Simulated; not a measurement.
# HfSi2As4 bilayer (AB) in a perpendicular field

Aim: how the HfSi2As4 bilayer (AB) screens a field along its normal, and what the field does to its bands. A positive field points along +c.

Calculated with an electronic-structure code; plane-wave DFT, PBE-D3(BJ), built-in PAW, in the first sound run; inputs show where later runs differ.

**1. The starting structure**

The cell holds 14 atoms: 8 As, 4 Si and 2 Hf. Its edges and angles: a = 3.630 Å, b = 3.630 Å, c = 75.159 Å, α = 90.0°, β = 90.0°, γ = 120.0°. Regions: layer 1: HfSi2As4, 7 atoms (4 As, 2 Si and 1 Hf); layer 2: HfSi2As4, 7 atoms (4 As, 2 Si and 1 Hf). Vacuum lies along c.

**2. Relaxing the slab**

The starting cell is a guess, so the in-plane lattice and the atoms are relaxed first, with the slab cut off from its images along the normal.

input.yaml

```yaml
crystal:
  lattice:
    - [3.63, 0.0, 0.0]
    - [-1.815, 3.1436722157, 0.0]
    - [0.0, 0.0, 75.1589775161]
  atoms:
    - { symbol: As, position: [0.0, 0.0, 0.3532512133] }
    - { symbol: Si, position: [0.3333333333, 0.6666666667, 0.3633893386] }
    - { symbol: As, position: [0.3333333333, 0.6666666667, 0.3930597795] }
    - { symbol: Hf, position: [0.0, 0.0, 0.4166467589] }
    - { symbol: As, position: [0.3333333333, 0.6666666667, 0.4402337382] }
    - { symbol: Si, position: [0.3333333333, 0.6666666667, 0.4699041791] }
    - { symbol: As, position: [0.0, 0.0, 0.4800423043] }
    - { symbol: As, position: [0.3333333333, 0.6666666667, 0.5199576957] }
    - { symbol: Si, position: [0.6666666667, 0.3333333333, 0.5300958209] }
    - { symbol: As, position: [0.6666666667, 0.3333333333, 0.5597662618] }
    - { symbol: Hf, position: [0.3333333333, 0.6666666667, 0.5833532411] }
    - { symbol: As, position: [0.6666666667, 0.3333333333, 0.6069402205] }
    - { symbol: Si, position: [0.6666666667, 0.3333333333, 0.6366106614] }
    - { symbol: As, position: [0.3333333333, 0.6666666667, 0.6467487867] }
  periodic: [true, true, false]
kpoints:
  mp_grid: { grid: [12, 12, 1] }
hamiltonian:
  xc: pbe
  dispersion: d3bj
scf:
  occupations: { method: fermi_dirac, width: 0.05 }
  convergence: { dr2_threshold: 1.0e-09 }
relax:
  f_tol: 0.004
  max_steps: 90
  cell: {}
output:
  write_potential: true
  write_density: true
  volumetric_format: npy
```

On the command line:

```console
$ dft run input.yaml --threads 4 --pin off --max-ram 12288MiB --backend cpu --events-out ev --progress --plain --runs-dir out
```

Numbers of over 12 decimals in the logs are rounded to 6 here.

Output:

```text
Warning: relax.cell: scf.convergence.dr2_threshold = 1e-9 eV is looser than the 1.36216181511e-10 eV advised for a relaxation that steers and ends on the stress (1e-10 eV for each atom of the cell: 14, times the square of relax.cell.stress_2d_tol = 0.05 N/m over 32.1 Å (the atoms' height at the walk's start and 5 Å past either face), 1.560e-2 GPa, over a crystal's default 0.05). What an SCF threshold leaves in a stress goes as its square root, and in the free energy as the threshold itself, and one threshold admits the most on a small cell: [figures from the program's tests cut] Set scf.convergence.dr2_threshold to 1.36216181511e-10 eV or tighter. [rest of the remark cut]
Engine: dft, x86_64-unknown-linux-gnu
Pseudopotentials: kind: paw
Pseudopotential: As, paw, valence charge 15, recommended cutoff 420 eV (normal), As.paw
Pseudopotential: Si, paw, valence charge 4, recommended cutoff 420 eV (normal), Si.paw
Pseudopotential: Hf, paw, valence charge 26, recommended cutoff 420 eV (normal), Hf.paw
Functional definition: PBE
  parameter kappa = 0.804
  parameter beta = 0.066725
  exchange = pbe_x(kappa = kappa, mu = beta*pi^2/3)
  correlation = pbe_c(beta = beta)
Crystal: 14 atoms, lattice volume = 857.679 Å³
Basis set: ecut = 420 eV, 16559 PW (Γ), exchange–correlation on 50×50×1024 points (8 copies of the dense FFT grid, shifted against one another)
Bands: 113, of which v1, the nominal top of the filled ones, is band 94 counted from 1 (93 counted from 0)
Symmetry: 6 space group operations
Space group: P3m1 (ITA 156), of the structure as read, at distance tolerance 9.5e-5 Å
k-points: 19 of 144 (time reversal used)
Non-local potential: As, projectors of the file, l = 0: 2, l = 1: 2, l = 2: 3, l = 3: 1
Non-local potential: Si, projectors of the file, l = 0: 2, l = 1: 2, l = 2: 2
Non-local potential: Hf, projectors of the file, l = 0: 3, l = 1: 2, l = 2: 2, l = 3: 3
PAW form: soft (Blöchl's): semilocal exchange-correlation on the pseudo side does not see the compensation charge
PAW one-centre angular grid: As, 590 points (default); XC on 64 Gauss nodes
PAW one-centre angular grid: Si, 110 points (default); XC on 64 Gauss nodes
PAW one-centre angular grid: Hf, 590 points (default); XC on 64 Gauss nodes
Initial density: superposition of atomic densities (neutral atoms: chi_scale 0, normalization atom), corrected by the library's trained network
Initial wavefunctions: pseudopotential atomic-orbital guess
Functional: x = pbe(κ = 0.804, μ = 0.219515), c = pbe(β = 0.066725)
SCF iter   1: F=—  HF=-72839.985663 eV  |F-HF|=—  |Δ(HF+E_count)|=         —  Δρ=2.76e-3  dr2=8.10e-1  ethr=1.77e-3  ⟨swp⟩=10.3  Hψ=11947  notcnv=0  defer=103
preconditioner: auto → LDOS  [metal: Δε(μ)=0.017 eV  Ē_g=10.616 eV  σ=0.050 eV  W_gap=0.09  n_scr=152 (ndim 8)  ℏωp=12.2 eV  f_vac=0.660  D(μ)=4.86/eV (n_scr^D=24)  β→1.0]
SCF iter   2: F=—  HF=-72839.957341 eV  |F-HF|=—  |Δ(HF+E_count)|=   2.83e-2  Δρ=2.24e-3  dr2=9.38e-1  ethr=4.31e-4  ⟨swp⟩=4.3  Hψ=3814  notcnv=0  defer=193
SCF iter   3: F=—  HF=-72839.907816 eV  |F-HF|=—  |Δ(HF+E_count)|=   4.95e-2  Δρ=5.31e-4  dr2=2.61e-2  ethr=4.31e-4  ⟨swp⟩=3.5  Hψ=2697  notcnv=0  defer=193
SCF iter   4: F=—  HF=-72839.905174 eV  |F-HF|=—  |Δ(HF+E_count)|=   2.64e-3  Δρ=2.00e-4  dr2=1.13e-3  ethr=1.39e-5  ⟨swp⟩=2.9  Hψ=3578  notcnv=0  defer=178
SCF iter   5: F=—  HF=-72839.904988 eV  |F-HF|=—  |Δ(HF+E_count)|=   1.86e-4  Δρ=9.41e-5  dr2=3.38e-4  ethr=6.01e-7  ⟨swp⟩=3.4  Hψ=3937  notcnv=0  defer=178
SCF iter   6: F=—  HF=-72839.904955 eV  |F-HF|=—  |Δ(HF+E_count)|=   3.27e-5  Δρ=2.97e-5  dr2=6.02e-5  ethr=1.80e-7  ⟨swp⟩=2.9  Hψ=3112  notcnv=0  defer=178
SCF iter   7: F=—  HF=-72839.904907 eV  |F-HF|=—  |Δ(HF+E_count)|=   4.83e-5  Δρ=9.87e-6  dr2=6.47e-6  ethr=3.20e-8  ⟨swp⟩=2.7  Hψ=2987  notcnv=0  defer=178
SCF iter   8: F=—  HF=-72839.905150 eV  |F-HF|=—  |Δ(HF+E_count)|=   2.44e-4  Δρ=5.32e-6  dr2=2.71e-6  ethr=3.44e-9  ⟨swp⟩=3.2  Hψ=3471  notcnv=0  defer=178
SCF iter   9: F=—  HF=-72839.905151 eV  |F-HF|=—  |Δ(HF+E_count)|=   9.01e-8  Δρ=1.79e-6  dr2=3.33e-7  ethr=1.44e-9  ⟨swp⟩=2.9  Hψ=2662  notcnv=0  defer=178
SCF iter  10: F=—  HF=-72839.905151 eV  |F-HF|=—  |Δ(HF+E_count)|=   1.41e-8  Δρ=7.13e-7  dr2=3.14e-8  ethr=1.77e-10  ⟨swp⟩=3.1  Hψ=3466  notcnv=0  defer=178
SCF iter  11: F=—  HF=-72839.905151 eV  |F-HF|=—  |Δ(HF+E_count)|=   2.62e-8  Δρ=2.83e-7  dr2=4.34e-9  ethr=1.67e-11  ⟨swp⟩=3.4  Hψ=3673  notcnv=0  defer=178
SCF iter  12: F=—  HF=-72839.905151 eV  |F-HF|=—  |Δ(HF+E_count)|=   5.11e-9  Δρ=1.27e-7  dr2=1.25e-9  ethr=1.00e-12  ⟨swp⟩=11.8  Hψ=15961  notcnv=0
SCF iter  13: F=-72839.905151 eV  HF=-72839.905151 eV  |F-HF|=4.66e-10  |Δ(HF+E_count)|=   1.40e-9  Δρ=5.07e-8  dr2=1.18e-10  ethr=1.00e-12  ⟨swp⟩=9.7  Hψ=13547  notcnv=0
SCF 1 converged in 13 iterations: F = -72839.905151 eV  dr2 = 1.18e-10
  greatest PAW one-centre occupation: 0.999 electrons in one spin orbital (limit 2), on the As atom at site 9 (counted from 0), in its partial waves of l = 2
relax step   1: F+E_penalty+E_count = -72839.90515057 eV  Δ(F+E_penalty+E_count) = +0.000e0 eV  max|allowed force component| = 3.180e0 eV/Å  Δτ_max = 0.0000 Å  P = +19.832 N/m  Ω = 857.679 Å³  fix = [c, alpha, beta]  reactions: c +0.000 N/m  (13 SCF iters, accepted)
Crystal: 14 atoms, lattice volume = 859.095 Å³
Basis set: ecut = 420 eV, 16571 PW (Γ), exchange–correlation on 50×50×1024 points (8 copies of the dense FFT grid, shifted against one another)
Initial density: handed on by an earlier stage of this run
Initial wavefunctions: those handed on with the density
iter 1 solved again at ethr=5.96e-4 eV; its pass at ethr=3.10e-3 eV (dr2=1.12e0 eV) is discarded
SCF iter   1: F=—  HF=-72842.821755 eV  |F-HF|=—  |Δ(HF+E_count)|=         —  Δρ=7.83e-3  dr2=1.11e0  ethr=5.96e-4  ⟨swp⟩=6.0  Hψ=11286  notcnv=0  defer=6
preconditioner: auto → LDOS  [metal: Δε(μ)=0.021 eV  Ē_g=10.508 eV  σ=0.050 eV  W_gap=0.10  n_scr=152 (ndim 8)  ℏωp=12.2 eV  f_vac=0.656  D(μ)=3.65/eV (n_scr^D=20)  β→1.0]
SCF iter   2: F=—  HF=-72842.748308 eV  |F-HF|=—  |Δ(HF+E_count)|=   7.34e-2  Δρ=4.00e-3  dr2=5.93e-1  ethr=5.90e-4  ⟨swp⟩=6.2  Hψ=4640  notcnv=0  defer=54
SCF iter   3: F=—  HF=-72842.641862 eV  |F-HF|=—  |Δ(HF+E_count)|=   1.06e-1  Δρ=1.37e-3  dr2=9.31e-2  ethr=3.16e-4  ⟨swp⟩=4.2  Hψ=3971  notcnv=0  defer=207
SCF iter   4: F=—  HF=-72842.625700 eV  |F-HF|=—  |Δ(HF+E_count)|=   1.62e-2  Δρ=5.05e-4  dr2=1.40e-2  ethr=4.95e-5  ⟨swp⟩=3.3  Hψ=3480  notcnv=0  defer=218
[...]
relax step   6: F+E_penalty+E_count = -72843.04960924 eV  Δ(F+E_penalty+E_count) = -2.325e-4 eV  max|allowed force component| = 6.667e-2 eV/Å  Δτ_max = 0.0225 Å  P = -0.017 N/m  Ω = 904.957 Å³  energy of the carried Pulay correction = -2.529e-3 eV  fix = [c, alpha, beta]  reactions: c -0.000 N/m  (9 SCF iters, accepted)
[...]
relax step   7: F+E_penalty+E_count = -72843.05066008 eV  Δ(F+E_penalty+E_count) = -1.051e-3 eV  max|allowed force component| = 1.766e-3 eV/Å  Δτ_max = 0.0193 Å  P = +0.014 N/m  Ω = 905.915 Å³  energy of the carried Pulay correction = -2.579e-3 eV  fix = [c, alpha, beta]  reactions: c +0.000 N/m  (9 SCF iters, accepted)
[...]
relax step   8: F+E_penalty+E_count = -72843.05068765 eV  Δ(F+E_penalty+E_count) = -2.756e-5 eV  max|allowed force component| = 9.674e-4 eV/Å  Δτ_max = 0.0068 Å  P = +0.009 N/m  Ω = 906.126 Å³  energy of the carried Pulay correction = -2.590e-3 eV  fix = [c, alpha, beta]  reactions: c +0.000 N/m  (8 SCF iters, accepted)
Initial wavefunctions: pseudopotential atomic-orbital guess (no wavefunctions were taken with the density)
iter 1 solved again at ethr=6.93e-7 eV; its pass at ethr=3.10e-3 eV (dr2=1.30e-3 eV) is discarded
SCF iter   1: F=—  HF=-72843.053676 eV  |F-HF|=—  |Δ(HF+E_count)|=         —  Δρ=3.66e-5  dr2=1.38e-6  ethr=6.93e-7  ⟨swp⟩=6.7  Hψ=20398  notcnv=0
eigensolver tolerance schedule: the retry pair's looser diagonalisation over-reported the residual by 940.72 of it (diagonalisation noise at 0.27 of the residual, at the tolerance the schedule requests for it); recorded, not acted on — ethr = c·dr2/N_el stays at c = 1.0e-1
preconditioner: auto → LDOS  [metal: Δε(μ)=0.047 eV  Ē_g=10.271 eV  σ=0.050 eV  W_gap=0.23  n_scr=164 (ndim 8)  ℏωp=11.8 eV  f_vac=0.651  D(μ)=2.46/eV (n_scr^D=16)  β→1.0]
SCF iter   2: F=—  HF=-72843.054054 eV  |F-HF|=—  |Δ(HF+E_count)|=   3.78e-4  Δρ=1.57e-5  dr2=1.96e-6  ethr=7.35e-10  ⟨swp⟩=4.8  Hψ=6722  notcnv=0
SCF iter   3: F=—  HF=-72843.054050 eV  |F-HF|=—  |Δ(HF+E_count)|=   4.00e-6  Δρ=7.96e-6  dr2=8.12e-7  ethr=7.35e-10  ⟨swp⟩=3.3  Hψ=4742  notcnv=0
SCF iter   4: F=—  HF=-72843.054049 eV  |F-HF|=—  |Δ(HF+E_count)|=   5.89e-7  Δρ=1.44e-6  dr2=5.85e-8  ethr=4.32e-10  ⟨swp⟩=3.0  Hψ=4874  notcnv=0
SCF iter   5: F=—  HF=-72843.054049 eV  |F-HF|=—  |Δ(HF+E_count)|=   4.68e-8  Δρ=5.59e-7  dr2=1.20e-8  ethr=3.11e-11  ⟨swp⟩=3.3  Hψ=4894  notcnv=0
SCF iter   6: F=-72843.054050 eV  HF=-72843.054050 eV  |F-HF|=2.81e-8  |Δ(HF+E_count)|=   1.38e-7  Δρ=1.87e-7  dr2=3.42e-10  ethr=1.00e-12  ⟨swp⟩=15.4  Hψ=19945  notcnv=0
SCF 9 converged in 6 iterations: F = -72843.054050 eV  dr2 = 3.42e-10
relax step   9: F+E_penalty+E_count = -72843.05404957 eV  Δ(F+E_penalty+E_count) = -3.362e-3 eV  max|allowed force component| = 7.697e-4 eV/Å  Δτ_max = 0.0000 Å  P = +0.049 N/m  Ω = 906.126 Å³  fix = [c, alpha, beta]  reactions: c +0.000 N/m  stress off target by 4.91e-2 N/m on what of the cell is left free  SCF on the basis re-selected at this cell (its energy is not comparable with the rows above)  (6 SCF iters)
basis re-selected at this cell: Δ(F+E_penalty+E_count) = -3.362e-3 eV, ΔP = +0.040 N/m vs the last step (what re-selecting the basis moved, of the pressure what is left beyond the Pulay correction that the steps carried, after the strain that the cell walked since its last selection, with what the two solves' SCF thresholds leave and, on support functions, any second-order correction that the steps lacked; it is no m [...]
WARN: The output density's exchange-correlation potential varies sharply where the density is thin. Do not read a vacuum level from v_tot or v_xc, or from such a field of the output density. On a cell that repeats whose density bears no net charge and no dipole along the vacuum's axis use v_es (v_loc + v_h of the components); under efield.dipole_correction with no amplitude use v_es + v_field, which holds any externa [...]
SCF converged after 6 iterations
Free energy (F): -72843.054050 eV
Harris-Foulkes:  -72843.054050 eV  (|F-HF|=2.81e-8)
Internal energy: -72843.034320 eV  (E = F + TS)
E sigma→0 (E₀):  -72843.044185 eV
Entropy (-TS):   -0.019730 eV (-1.409 meV/atom)
Fermi energy:    -5.012041 eV
--- Per-component energies (eV) ---
  E_band       = -5015.904651
  E_kinetic    = 1836.792580
  E_local      = -2820454.206574  (includes V_loc(G=0)·N_el)
  E_nonlocal   = -7751.313503
  E_hartree    = 1409006.545271
  E_xc         = -1455.980103
  E_vxc        = -1355.397184  (∫ρ·V_xc dr)
  E_paw        = -30586.262444  (= ΣΔE_a)
  E_vpaw       = 4695.115045  (= ΣTr[D̂ρ^β])
  E_aug_tail   = 0.000089  (compensation charges beyond the density's cutoff)
  E_ewald      = 1376566.277711
  E_disp       = -4.887346  (pairwise vdW)
  E_smearing   = -0.019730  (= −TS)
  E_closure    = 0.000000  (closes the sum)
  Σ components = -72843.054050   (vs F -72843.054050, Δ=0.00e0)
--- Forces (eV/Å), atoms counted from 1 ---
  atom   1  As    -0.00000000     0.00000000    -0.00076600
  atom   2  Si     0.00000000     0.00000000     0.00041556
  atom   3  As    -0.00000000     0.00000000     0.00067914
  atom   4  Hf    -0.00000000     0.00000000     0.00060544
  atom   5  As    -0.00000000     0.00000000     0.00018426
  atom   6  Si    -0.00000000    -0.00000000    -0.00013008
  atom   7  As    -0.00000000     0.00000000     0.00015201
  atom   8  As    -0.00000000     0.00000000     0.00003002
  atom   9  Si    -0.00000000     0.00000000    -0.00026648
  atom  10  As    -0.00000000     0.00000000     0.00000048
  atom  11  Hf    -0.00000000     0.00000000    -0.00040097
  atom  12  As    -0.00000000     0.00000000    -0.00071427
  atom  13  Si    -0.00000000    -0.00000000    -0.00055872
  atom  14  As    -0.00000000     0.00000000     0.00076966
  max |Σ_I F_I| component: 5.44e-8 eV/Å
--- 2D stress c σ (N/m, compression-positive) ---
        0.049091      -0.000000      -0.000000
       -0.000000       0.049091      -0.000000
       -0.000000      -0.000000       0.000000
  P = ½ c Tr σ = 0.0491 N/m
--- Band table (eV; the first three rows and the last of 19) ---
  k-point 0: bands = [... 90 lower, -4.8993, -4.8993, -4.8846, -4.8846, -4.3810, -3.9201, -3.3709, -3.2637, ... 15 higher]
  k-point 1: bands = [... 90 lower, -5.1238, -5.1073, -5.0345, -5.0185, -4.2067, -3.9300, -2.8556, -2.8080, ... 15 higher]
  k-point 2: bands = [... 90 lower, -5.6604, -5.5279, -5.3595, -5.3414, -4.2622, -4.2121, -3.0440, -2.9135, ... 15 higher]
  k-point 18: bands = [... 90 lower, -6.5863, -6.5662, -5.7091, -5.7013, -3.7507, -3.6787, -3.3178, -3.1508, ... 15 higher]
  the weakly bound empty levels are not read free of the cell's end (no_gap_told)
--- Relaxed structure (8 steps of the walk, 8 accepted, 1 SCFs on fresh bases) ---
  F+E_penalty+E_count = -72843.05404957 eV   max|allowed force component| = 7.697e-4 eV/Å   (the final SCF, on the basis selected at the relaxed cell)
  cell:  # Å, volume = 906.1262 Å³
    - [3.731115, 0, 0]
    - [-1.865557, 3.231240, 0]
    - [0, 0, 75.1589775161]
  atoms:
    - { symbol: As, position: [2.6437177977884804e-17, -7.552537548908438e-19, 0.348078] }
    - { symbol: Si, position: [0.333333, 0.666667, 0.362342] }
    - { symbol: As, position: [0.333333, 0.666667, 0.393385] }
    - { symbol: Hf, position: [3.534563052415668e-17, -7.552537548908396e-19, 0.414380] }
    - { symbol: As, position: [0.333333, 0.666667, 0.435307] }
    - { symbol: Si, position: [0.333333, 0.666667, 0.466304] }
    - { symbol: As, position: [4.385877167542362e-17, -7.552537548908366e-19, 0.480553] }
    - { symbol: As, position: [0.333333, 0.666667, 0.519426] }
    - { symbol: Si, position: [0.666667, 0.333333, 0.533635] }
    - { symbol: As, position: [0.666667, 0.333333, 0.564685] }
    - { symbol: Hf, position: [0.333333, 0.666667, 0.585653] }
    - { symbol: As, position: [0.666667, 0.333333, 0.606634] }
    - { symbol: Si, position: [0.666667, 0.333333, 0.637676] }
    - { symbol: As, position: [0.333333, 0.666667, 0.651943] }
```

Run time: 6.7 min. Hardware: 4 threads of Intel Xeon Platinum 8488C (Sapphire Rapids), shared host; peak memory 3.3 GiB.

The steps of the relaxation:

```
step  energy less that of the first step (eV)  largest force component (eV/Å)  volume (Å³)
   1                                   0.0000                          3.1796       857.68
   2                                  -2.7192                          0.8990       859.09
   3                                  -3.1235                          0.2262       894.73
   4                                  -3.1442                          0.0414       904.81
   5                                  -3.1442                          0.0316       908.38
   6                                  -3.1445                          0.0667       904.96
   7                                  -3.1455                          0.0018       905.92
   8                                  -3.1455                          0.0010       906.13
  9*                                  -3.1489                          0.0008       906.13
```

Relaxation steps marked * repeat the geometry before them on a plane-wave basis chosen anew for their cell, so energy and pressure can jump there.

The run keeps the 6 symmetry operations that it works with, so distortions that break them were not tested.

```
cell as run  before  after  change
      a (Å)   3.630  3.731  +2.8 %
      b (Å)   3.630  3.731  +2.8 %
```

The atoms that moved most (Å, along periodic axes as changes of fractional coordinates times the final cell, across vacuum about the mean position):

```
atom     dx     dy      dz  length
As14  0.000  0.000   0.390   0.390
 As1  0.000  0.000  -0.389   0.389
 As5  0.000  0.000  -0.370   0.370
As10  0.000  0.000   0.370   0.370
 Si6  0.000  0.000  -0.271   0.271
 Si9  0.000  0.000   0.266   0.266
Hf11  0.000  0.000   0.173   0.173
 Hf4  0.000  0.000  -0.170   0.170
```

This step gave:

```
energy at zero smearing : -72843.0442 eV
```

The lattice constant a goes from 3.630 to 3.731 Å.

[end of part 1 of 3]

[Logs are printed without paths, hosts, clocks, repeated set-up lines and the standing remarks that a program may print on its own settings, such as how far it seeks lower states.]

[Hosts, paths, dates, database ids (printed as entryN), source tags and the programs' standing remarks are cut or masked in the printed files.]

[Maps of the electrostatic potential energy from the program leave out the sawtooth potential of an applied field or a dipole correction, so their vacuum need not be flat; planar profiles and work functions include it.]
